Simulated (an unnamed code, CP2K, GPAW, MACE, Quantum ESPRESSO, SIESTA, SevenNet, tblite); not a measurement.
## Random packing of Li52Si48 (at. %) (94 atoms): runs against a plane-wave reference

Density of this cell: 1.50 g/cm³. The cell holds 94 atoms: 49 Li and 45 Si. Cell: a = 12.109 Å, b = 12.109 Å, c = 12.109 Å, α = 90.0°, β = 90.0°, γ = 90.0°. 94 atoms (49 Li, 45 Si) packed at random in a cube at 1.5 g/cm³ and pushed apart as soft spheres; a start for melting by ab initio MD, not an equilibrated structure. Then every atom was moved at random, 0.05 Å r.m.s. a Cartesian component.

Geometry: as built.

The reference, a calculation:

| Quantity | Value |
| --- | --- |
| method | Kohn-Sham DFT, PBE, PAW, plane waves (unnamed code); cutoff 420 eV, Γ point, fermi-dirac smearing of 0.05 eV; PAW set soft_2 |
| r.m.s. force component | 0.9755 eV/Å |
| longest force | 8.372 eV/Å |
| pressure | 2.158 GPa |
| SCF cycles | 9 |
| time | 21 s on 4 threads of Arm Neoverse V1, shared host |
| CPU time | 74 s |

Runs, in no order:
A. SIESTA PBE, DZP, shift 0.01 Ry, mesh 150 Ry: Kohn-Sham DFT, PBE, PseudoDojo 0.4.1 norm-conserving pseudopotentials (converted to PSML), numerical atomic orbitals (DZP), diagonalisation
B. CP2K PBE, TZVP-UZH, 800/50 Ry, diagonalisation: Kohn-Sham DFT, PBE, GTH-PBE pseudopotentials, Gaussian and plane waves, TZVP-MOLOPT (UZH set), diagonalisation
C. QE PBE, gbrv-1.5, 40/200 Ry: Kohn-Sham DFT, PBE, GBRV 1.5 ultrasoft pseudopotentials, plane waves
D. CP2K PBE, DZVP-MOLOPT-SR, 280/50 Ry, diagonalisation: Kohn-Sham DFT, PBE, GTH-PBE pseudopotentials, Gaussian and plane waves, DZVP-MOLOPT-SR-GTH, diagonalisation

Q: Order them from the smallest to the largest r.m.s. force difference.

C, B, D, A.

| run | Δ force, r.m.s. (meV/Å) | share of r.m.s. force (%) |
| --- | --- | --- |
| C. QE PBE, gbrv-1.5, 40/200 Ry | 3.25 | 0.333 |
| B. CP2K PBE, TZVP-UZH, 800/50 Ry, diagonalisation | 23.6 | 2.42 |
| D. CP2K PBE, DZVP-MOLOPT-SR, 280/50 Ry, diagonalisation | 90.1 | 9.24 |
| A. SIESTA PBE, DZP, shift 0.01 Ry, mesh 150 Ry | 176 | 18.0 |

The electron count is odd in these runs, and they have no spin polarisation, so the unpaired electron is spread evenly over both spins. The electron count is odd and the run has no spin polarisation, so levels at the top are partly filled by construction. The electronic-structure runs sample only Γ, in a cell whose shortest periodic width is 12 Å, which is coarse for a cell with partly filled levels.

[Hosts, paths, dates, database ids (printed as entryN), source tags and the programs' standing remarks are cut or masked in the printed files.]

[This study's Quantum ESPRESSO runs used version 7.5.]
